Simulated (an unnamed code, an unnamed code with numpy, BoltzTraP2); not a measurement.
# Carriers in Al2BiP (invented, CuAu-ordered zincblende type), part 2 of 3

How do electrons and holes move in Al2BiP (invented, CuAu-ordered zincblende type)? Find the band edges, their curvature and the transport coefficients against doping.

unnamed code; DFT PBE, scalar-relativistic, plane waves, PAW.

So far, gap on the ground-state mesh (eV): step 2 (a first look on a coarse mesh) 0.997; step 3 (relaxing cell and atoms, k-mesh 6×6×4) 0.111; step 4 (relaxing cell and atoms, k-mesh 8×8×6, smearing width 0.01 eV) 0.0933. The relaxed cell has a = 4.193, c = 5.990 Å (conventional setting).

## 6. Bands over the whole zone

A mesh of 14×14×10 points at fixed density shows where the extrema lie and feeds the interpolation.

input.yaml reads:

```yaml
crystal:
  lattice:
    - [4.1930675053, 0.0, 0.0]
    - [0.0, 4.1930675053, 0.0]
    - [0.0, 0.0, 5.9904316919]
  atoms:
    - { symbol: P, position: [0.0, 0.0, 0.0] }
    - { symbol: Bi, position: [0.5, 0.5, 0.5] }
    - { symbol: Al, position: [0.0, 0.5, 0.2151478157] }
    - { symbol: Al, position: [0.5, 0.0, 0.7848521843] }
kpoints:
  mp_grid: { grid: [8, 8, 6] }
  band_path:
    path:
      - [[0.0, 0.0, 0.0], [0.0, 0.5, 0.0], [0.5, 0.5, 0.0], [0.0, 0.0, 0.0], [0.0, 0.0, 0.5], [0.0, 0.5, 0.5], [0.5, 0.5, 0.5], [0.0, 0.0, 0.5]]
      - [[0.0, 0.5, 0.0], [0.0, 0.5, 0.5]]
      - [[0.5, 0.5, 0.0], [0.5, 0.5, 0.5]]
    npoints: 8
hamiltonian:
  xc: pbe
scf:
  occupations: { method: gaussian, width: 0.01 }
  n_extra_bands: 10
output:
  eigenvalues: true
  boltztrap: { nscf_kmesh: [14, 14, 10] }
checkpoint:
  read: start.run
  write: ck
  compress: false
  write_wavefunctions: false
  write_every: 100000
```

Run with:

```
$ dft run input.yaml --threads 2 --pin off --max-ram 5120MiB --backend cpu --events-out ev --progress --plain --runs-dir out
```

Numbers of over 12 decimals in the logs are rounded to 6 here.

Log:

```text
Warning: checkpoint.read: basis.xc_grid differs: saved 2, current 1 (points along each axis for each point of the dense box; where the key is left out runs that use forces, runs that use the stress, dielectric runs by a finite field, finite-displacement phonons, runs of phonons.displacement_patterns under a GGA or a meta-GGA, phonons by method: dfpt, dielectric runs by the response, runs on support functions, runs on [...]
[...]
Crystal: 4 atoms, lattice volume = 105.323 Å³
Basis set: ecut = 420 eV, 2033 PW (Γ)
Bands: 23, of which v1, the nominal top of the filled ones, is band 13 counted from 1 (12 counted from 0)
Symmetry: 8 space group operations
[...]
k-points: 60 of 384 (time reversal used)
[...]
SCF iter   1: F=—  HF=-14227.914218 eV  |F-HF|=—  |Δ(HF+E_count)|=         —  Δρ=1.58e-6  dr2=2.15e-9  ethr=4.28e-7  ⟨swp⟩=4.3  Hψ=13180  notcnv=0
eigensolver tolerance schedule: the retry pair's looser diagonalisation over-reported the residual by 51803.48 of it (diagonalisation noise at an unbounded share of the residual, at the tolerance the schedule requests for it); recorded, not acted on — ethr = c·dr2/N_el stays at c = 1.0e-1
[...]
SCF iter   2: F=—  HF=-14227.914218 eV  |F-HF|=—  |Δ(HF+E_count)|=   7.81e-7  Δρ=7.60e-7  dr2=3.51e-10  ethr=8.27e-12  ⟨swp⟩=7.5  Hψ=6693  notcnv=0
SCF iter   3: F=-14227.914218 eV  HF=-14227.914218 eV  |F-HF|=6.37e-11  |Δ(HF+E_count)|=  9.64e-11  Δρ=3.85e-7  dr2=8.81e-11  ethr=1.35e-12  ⟨swp⟩=1.0  Hψ=3794  notcnv=0
SCF 1 converged in 3 iterations: F = -14227.914218 eV  dr2 = 8.81e-11
[...]
NSCF: frozen V_eff on 75 k-points
[...]
SCF converged after 3 iterations
Free energy (F): -14227.914218 eV
[...]
Internal energy: -14227.914218 eV  (E = F + TS)
E sigma→0 (E₀):  -14227.914218 eV
Fermi energy:    6.322915 eV
[...]
--- Band table (eV; the first three rows and the last of 60) ---
  k-point 0: bands = [... 9 lower, 3.3338, 5.7475, 6.2759, 6.2759, 6.3692, 7.4326, 7.7439, 9.5246, ... 6 higher]
  k-point 1: bands = [... 9 lower, 3.3858, 4.8215, 6.0618, 6.0618, 6.9044, 7.5477, 8.2414, 9.6456, ... 6 higher]
  k-point 2: bands = [... 9 lower, 3.5053, 3.6271, 5.6798, 5.6798, 7.2493, 7.7486, 9.2221, 9.3969, ... 6 higher]
  k-point 59: bands = [... 9 lower, 2.9266, 2.9266, 3.0713, 3.1833, 9.7631, 10.0921, 10.5045, 10.5045, ... 6 higher]
```

It took 27 s on 2 threads of Arm Neoverse V2, shared host; peak memory 0.5 GiB.

This step gave:

```yaml
free_energy: -14227.9142 eV
gap_on_the_ground_state_mesh: 0.09334 eV
direct_gap_on_the_ground_state_mesh: 0.09334 eV
```

Electronic bands along the path, in eV, zero at the Fermi level of the run; v1 is the highest filled band, c1 the lowest empty one:

```csv
point,v4,v3,v2,v1,c1,c2,c3,c4
Γ,-2.99,-0.57,-0.05,-0.05,0.05,1.11,1.42,3.20
halfway,-2.74,-2.65,-1.56,-0.14,1.01,2.54,3.14,3.46
X,-3.22,-3.20,-2.40,-0.36,1.62,3.10,3.86,4.33
halfway,-3.15,-2.87,-2.77,-1.88,1.42,2.10,2.78,3.11
M,-2.96,-2.55,-2.55,-2.20,0.09,1.40,1.40,1.49
halfway,-3.69,-2.76,-1.82,-1.56,1.62,2.16,3.74,3.83
Γ,-2.99,-0.57,-0.05,-0.05,0.05,1.11,1.42,3.20
halfway,-2.88,-2.10,-0.46,-0.46,0.77,1.34,2.42,3.16
Z,-2.75,-2.75,-0.82,-0.82,1.12,1.43,3.19,3.22
halfway,-2.58,-2.14,-1.53,-0.54,1.39,2.38,3.06,3.67
R,-2.39,-1.42,-1.31,-0.18,0.69,1.13,3.25,3.33
halfway,-3.66,-2.51,-2.03,-2.01,2.42,2.59,3.08,3.51
A,-3.40,-3.40,-3.25,-3.14,3.44,3.77,4.18,4.18
halfway,-3.65,-2.76,-1.62,-1.12,2.23,2.24,3.85,3.92
Z,-2.75,-2.75,-0.82,-0.82,1.12,1.43,3.19,3.22
jump to X,-3.22,-3.20,-2.40,-0.36,1.62,3.10,3.86,4.33
halfway,-2.40,-2.33,-2.32,-0.28,1.33,2.22,3.48,3.78
R,-2.39,-1.42,-1.31,-0.18,0.69,1.13,3.25,3.33
jump to M,-2.96,-2.55,-2.55,-2.20,0.09,1.40,1.40,1.49
halfway,-3.11,-3.00,-3.00,-2.77,1.37,2.21,2.38,2.38
A,-3.40,-3.40,-3.25,-3.14,3.44,3.77,4.18,4.18
```

The path shows a direct gap of 0.09 eV (valence top at Γ, conduction bottom at Γ).

## 7. Effective masses

Central differences along 13 directions give the curvature at each extremum. Two step lengths are used, which the caption names.

input.yaml, the sections that differ from step 6:

```yaml
kpoints:
  mp_grid: { grid: [8, 8, 6] }
output:
  eigenvalues: true
  eigenstates:
    kpoints:
      - [0.0, 0.0, 0.0]
      - [0.005338779, 0.0, 0.0]
      - [0.0, 0.005338779, 0.0]
      - [0.0, 0.0, 0.007627255]
      - [0.003775087, 0.003775087, 0.0]
      - [0.003775087, -0.003775087, 0.0]
      - [0.003775087, 0.0, 0.005393283]
      - [0.003775087, 0.0, -0.005393283]
      [... 257 more points cut here ...]
# crystal, hamiltonian, scf, checkpoint: as in step 6
```

Log:

```text
[...]
Crystal: 4 atoms, lattice volume = 105.323 Å³
Basis set: ecut = 420 eV, 2033 PW (Γ)
Bands: 23, of which v1, the nominal top of the filled ones, is band 13 counted from 1 (12 counted from 0)
Symmetry: 8 space group operations
[...]
k-points: 60 of 384 (time reversal used)
[...]
SCF iter   3: F=-14227.914218 eV  HF=-14227.914218 eV  |F-HF|=6.37e-11  |Δ(HF+E_count)|=  9.64e-11  Δρ=3.85e-7  dr2=8.81e-11  ethr=1.35e-12  ⟨swp⟩=1.0  Hψ=3794  notcnv=0
SCF 1 converged in 3 iterations: F = -14227.914218 eV  dr2 = 8.81e-11
[...]
SCF converged after 3 iterations
Free energy (F): -14227.914218 eV
[...]
Internal energy: -14227.914218 eV  (E = F + TS)
E sigma→0 (E₀):  -14227.914218 eV
Fermi energy:    6.322915 eV
[...]
--- Band table (eV; the first three rows and the last of 60) ---
  k-point 0: bands = [... 9 lower, 3.3338, 5.7475, 6.2759, 6.2759, 6.3692, 7.4326, 7.7439, 9.5246, ... 6 higher]
  k-point 1: bands = [... 9 lower, 3.3858, 4.8215, 6.0618, 6.0618, 6.9044, 7.5477, 8.2414, 9.6456, ... 6 higher]
  k-point 2: bands = [... 9 lower, 3.5053, 3.6271, 5.6798, 5.6798, 7.2493, 7.7486, 9.2221, 9.3969, ... 6 higher]
  k-point 59: bands = [... 9 lower, 2.9266, 2.9266, 3.0713, 3.1833, 9.7631, 10.0921, 10.5045, 10.5045, ... 6 higher]
```

The job ended after 30 s (2 threads; peak memory 0.55 GiB; 59 s of CPU time).

Numbers from this step:

| Quantity | Value |
| --- | --- |
| gap | 0.0933 eV |
| least direct gap at the extrema | 0.0933 eV |

Principal masses from central differences at 0.008 and 0.03 1/Å; none where several bands meet, where no mass tensor could be fitted or where the gap at the point is too small for a parabola. Band extrema:

```csv
band,point,k1,k2,k3,valleys in the zone,degeneracy,E - E_VBM (eV),direct gap there (eV),m1 (m_e),m2 (m_e),m3 (m_e),DOS mass of one valley (m_e),conductivity mass (m_e),non-parabolicity (1/eV)
conduction,Γ,0,0,0,1,1,0.0933,0.0933,-,-,-,-,-,-
conduction,M,-0.5,-0.5,0,1,1,0.1414,2.293,0.155,0.342,0.342,0.263,0.244,-
conduction,R,0,-0.5,-0.5,2,1,0.7318,0.8671,0.157,0.224,0.356,0.232,0.22,-
valence,Γ,0,0,0,1,2,0,0.0933,-,-,-,-,-,-
valence,R,0,-0.5,-0.5,2,1,-0.1354,0.8671,0.0693,1.07,2.14,0.542,0.189,1.1
```

Cartesian directions of the cell. Directional masses, by row:

```csv
band,point,branch from the edge,offset from the edge (eV),m along 100 (m_e),m along 010 (m_e),m along 001 (m_e),m along 110 (m_e),m along 101 (m_e),m along 011 (m_e),m along 111 (m_e)
conduction,M,1,0,0.342,0.342,0.155,0.342,0.213,0.213,0.244
conduction,R,1,0,0.157,0.356,0.223,0.217,0.184,0.276,0.22
valence,Γ,1,0,9.69,9.69,0.469,0.323,0.898,0.898,0.36
valence,R,1,0,0.0693,1.08,2.14,0.13,0.134,1.44,0.189
```

The band alignment (eV, zero at the valence-band maximum):

```csv
,energy (eV)
conduction Γ,0.09
conduction M,0.14
conduction R,0.73
valence Γ,0.00
valence Γ,0.00
valence R,-0.14
```

The refined gap is 0.093 eV, within a few meV of the value on the ground-state mesh. Spin–orbit coupling is left out, and with these heavy atoms it can move the edges and change the masses.

## 8. Transport from the interpolated bands

The bands are interpolated by star functions and summed on a fine mesh. With rigid bands and one relaxation time τ, the Seebeck coefficient is free of τ and the conductivities scale with it.

This step: DFT PBE, scalar-relativistic, plane waves, PAW (unnamed code with numpy post-processing).

Numbers from this step:

```yaml
hole_density_of_states_mass_at_300_k: 1.27 m_e, all valleys
electron_density_of_states_mass_at_300_k: 0.139 m_e, all valleys; rough where light
gap_used: 0.0933 eV
```

Rigid bands, constant relaxation time; rows that the mesh does not resolve are left out; y agrees with x. Transport, by row, the first 40 of 43 rows:

```csv
T (K),"doping (cm^-3, + holes)",mu - E_VBM (eV),S x (uV/K),S z (uV/K),sigma/tau x (1/(Ω m s)),sigma/tau z (1/(Ω m s)),kappa_e/tau x (W/(m K s)),kappa_e/tau z (W/(m K s)),S² sigma/tau x (W/(m K² s)),S² sigma/tau z (W/(m K² s)),"R_H, B along z (cm³/C)",Lorenz number (1e-8 V²/K²),conductivity mass (m_e),minority/majority carriers,mean S with tau ~ 1/DOS (uV/K)
300,-1.00e21,0.7968,-27.6,-15.5,5.90e19,6.61e19,4.36e14,5.67e14,4.50e10,1.59e10,-0.00423,2.61,0.459,1.50e-15,5.3
300,-3.00e20,0.5187,-31.5,-30.1,2.09e19,3.05e19,1.53e14,2.20e14,2.08e10,2.75e10,-0.0205,2.43,0.351,2.30e-10,-6.1
300,-1.00e20,0.3478,-47.8,-46.2,8.68e18,1.38e19,6.17e13,9.65e13,1.98e10,2.95e10,-0.0716,2.35,0.271,5.20e-7,-15.1
300,-3.00e19,0.234,-83.7,-87,3.27e18,5.20e18,2.22e13,3.40e13,2.29e10,3.93e10,-0.261,2.22,0.216,1.40e-4,-36.4
300,1.00e18,0.0789,146.8,-42.3,2.71e17,2.42e17,1.43e13,1.17e13,5.84e9,4.34e8,-1.59,17.2,-,0.4,-162.4
300,3.00e18,0.0605,299.9,152,3.71e17,2.56e17,1.18e13,1.13e13,3.34e10,5.91e9,-0.00183,11.7,-,0.1,-161.7
300,1.00e19,0.0299,319.1,264.4,9.70e17,5.52e17,9.57e12,7.38e12,9.87e10,3.86e10,0.246,3.55,0.343,0.011,20.8
300,3.00e19,-0.0039,242,208.8,2.91e18,1.53e18,1.93e13,9.72e12,1.71e11,6.67e10,0.0913,2.19,0.345,0.001,145.2
300,1.00e20,-0.0532,152.5,126.9,1.01e19,4.67e18,6.93e13,2.82e13,2.35e11,7.53e10,0.0231,2.23,0.34,4.50e-5,94.2
300,3.00e20,-0.1222,98.2,73,3.08e19,1.17e19,2.30e14,7.79e13,2.97e11,6.21e10,0.00696,2.45,0.346,1.00e-6,32.1
300,1.00e21,-0.2255,67.1,42,9.81e19,2.57e19,6.76e14,1.78e14,4.42e11,4.53e10,0.00144,2.3,0.381,5.70e-9,20.1
600,-1.00e21,0.784,-56.9,-41.5,5.90e19,6.91e19,9.47e14,1.05e15,1.91e11,1.19e11,-0.00422,2.62,0.452,2.80e-8,4.5
600,-3.00e20,0.5076,-63.5,-53.9,2.07e19,2.98e19,3.07e14,4.23e14,8.36e10,8.66e10,-0.0203,2.43,0.356,2.00e-5,-12
600,-1.00e20,0.3325,-93.2,-89.2,8.40e18,1.31e19,1.24e14,1.73e14,7.30e10,1.04e11,-0.0711,2.35,0.283,0.0017,-34.5
600,-3.00e19,0.2125,-112,-141.6,3.33e18,5.03e18,9.76e13,8.11e13,4.18e10,1.01e11,-0.218,3.94,-,0.056,-70.2
600,-1.00e19,0.1561,-30.5,-150.2,2.15e18,2.75e18,1.41e14,8.27e13,2.01e9,6.20e10,-0.284,8.64,-,0.34,-92.6
600,-3.00e18,0.1339,48.7,-129.5,2.00e18,2.18e18,1.59e14,9.38e13,4.74e9,3.66e10,-0.233,11.1,-,0.73,-100.8
600,-1.00e18,0.1277,74.9,-119,1.99e18,2.06e18,1.62e14,9.76e13,1.12e10,2.92e10,-0.208,11.6,-,0.9,-102.6
600,-1.00e17,0.1249,86.7,-113.5,2.00e18,2.01e18,1.63e14,9.93e13,1.50e10,2.59e10,-0.196,11.8,-,0.99,-103.3
600,1.00e17,0.1243,89.4,-112.2,2.00e18,2.00e18,1.63e14,9.97e13,1.59e10,2.52e10,-0.193,11.8,-,0.99,-103.5
600,1.00e18,0.1216,101.2,-106.3,2.00e18,1.96e18,1.64e14,1.01e14,2.05e10,2.21e10,-0.181,12,-,0.9,-104.1
600,3.00e18,0.1156,126.7,-91.6,2.04e18,1.87e18,1.64e14,1.05e14,3.27e10,1.57e10,-0.152,12.2,-,0.73,-105.1
600,1.00e19,0.0965,201.4,-29.9,2.27e18,1.70e18,1.59e14,1.15e14,9.20e10,1.51e9,-0.0637,11.5,-,0.38,-104.1
600,3.00e19,0.0565,279.7,119.7,3.62e18,1.85e18,1.32e14,1.10e14,2.83e11,2.64e10,0.0245,6.87,-,0.091,-67
600,1.00e20,-0.011,248.7,187.8,1.01e19,3.95e18,1.63e14,8.03e13,6.25e11,1.39e11,0.0181,2.8,0.353,0.0085,61.9
600,3.00e20,-0.091,179.6,137.7,2.96e19,9.85e18,3.93e14,1.24e14,9.55e11,1.87e11,0.00574,2.19,0.367,6.20e-4,76.2
600,1.00e21,-0.2082,110.5,82.1,9.35e19,2.38e19,1.09e15,2.98e14,1.14e12,1.60e11,0.0013,1.96,0.401,1.90e-5,51.6
900,-1.00e21,0.7636,-86.5,-62.7,5.95e19,6.79e19,1.49e15,1.54e15,4.46e11,2.67e11,-0.00415,2.69,0.452,1.20e-5,0.9
900,-3.00e20,0.4881,-97.4,-82.9,2.05e19,2.88e19,5.12e14,6.16e14,1.94e11,1.97e11,-0.0198,2.61,0.364,0.0014,-21.7
900,-1.00e20,0.311,-105.6,-121.4,8.67e18,1.27e19,3.62e14,2.94e14,9.66e10,1.87e11,-0.0606,3.76,-,0.04,-53.9
900,-3.00e19,0.2081,-7.9,-133.9,5.46e18,6.64e18,5.23e14,2.69e14,3.45e8,1.19e11,-0.0801,8.31,-,0.34,-80.5
900,-1.00e19,0.1754,67.2,-118.6,5.25e18,5.40e18,5.71e14,2.96e14,2.37e10,7.59e10,-0.0626,10.1,-,0.7,-87
900,-3.00e18,0.1642,95.7,-108.8,5.29e18,5.06e18,5.79e14,3.08e14,4.85e10,6.00e10,-0.0535,10.4,-,0.9,-88.4
900,-1.00e18,0.1611,103.8,-105.6,5.32e18,4.98e18,5.80e14,3.12e14,5.72e10,5.55e10,-0.0508,10.5,-,0.97,-88.7
900,-1.00e17,0.1597,107.3,-104.1,5.33e18,4.94e18,5.80e14,3.13e14,6.14e10,5.35e10,-0.0496,10.5,-,1,-88.8
900,1.00e17,0.1593,108.1,-103.7,5.33e18,4.93e18,5.80e14,3.14e14,6.24e10,5.31e10,-0.0493,10.5,-,1,-88.9
900,1.00e18,0.158,111.7,-102.2,5.35e18,4.89e18,5.80e14,3.15e14,6.67e10,5.11e10,-0.0481,10.5,-,0.97,-89
900,3.00e18,0.1549,119.5,-98.6,5.38e18,4.82e18,5.80e14,3.19e14,7.69e10,4.68e10,-0.0453,10.6,-,0.9,-89.1
900,1.00e19,0.1444,145.6,-84.5,5.54e18,4.58e18,5.77e14,3.31e14,1.18e11,3.27e10,-0.0358,10.5,-,0.71,-89.3
900,3.00e19,0.117,204.3,-36,6.31e18,4.17e18,5.48e14,3.57e14,2.63e11,5.41e9,-0.0138,9.61,-,0.38,-86.1
```

Mean of the diagonal. Seebeck coefficient against p-type doping:

```csv
p-type doping (cm^-3),300 K (μV/K),600 K (μV/K),900 K (μV/K)
1.0e17,-,22.2,37.5
1.0e18,83.7,32,40.4
3.0e18,251,53.9,46.8
1.0e19,301,124,68.9
3.0e19,231,226,124
1.0e20,144,228,210
3.0e20,89.8,166,202
1.0e21,58.7,101,132
```

The density of states has structure finer than the step of the table below, so its rows give means over 0.1 eV, whole bins alone (the curve runs from -1.5 to 1.58 eV). Peaks (eV: height): -1.00: 1.62, -0.90: 1.67, -0.72: 1.89, -0.28: 1.62, 1.56: 2.31.

The density of states by energy, zero at the valence-band maximum; means over each step:

energy (eV), density of states (states/eV/cell) and a bar:
```
     -1.4       2.14 ##############################
     -1.3       1.94 ###########################
     -1.2       1.61 #######################
     -1.1       1.44 ####################
     -1.0       1.36 ###################
     -0.9       1.32 ###################
     -0.8       1.46 ####################
     -0.7       1.72 ########################
     -0.6       1.61 #######################
     -0.5       1.49 #####################
     -0.4       1.36 ###################
     -0.3       1.41 ####################
     -0.2       0.88 ############
     -0.1       0.32 #####
      0.0       0.07 #
      0.1       0.00 
      0.2       0.03 
      0.3       0.07 #
      0.4       0.11 #
      0.5       0.15 ##
      0.6       0.21 ###
      0.7       0.28 ####
      0.8       0.41 ######
      0.9       0.62 #########
      1.0       0.93 #############
      1.1       1.17 ################
      1.2       1.33 ###################
      1.3       1.50 #####################
      1.4       1.73 ########################
      1.5       2.03 ############################
```

The hot, lightly doped rows show conduction by both carriers. Its onset is set by the gap, which a semilocal level does not get right.

Settings: bands on 14×14×10 points, 1384 star functions (5 a point), sums on 81×81×55; no shift of the gap.

(Part 2 of 3 ends here.)

[Launcher and loader lines and one remark on files are left out of these logs.]

[Logs are printed without paths, hosts, clocks, repeated set-up lines and the standing remarks that a program may print on its own settings, such as how far it seeks lower states.]

[Hosts, paths, dates, database ids (printed as entryN), source tags and the programs' standing remarks are cut or masked in the printed files.]
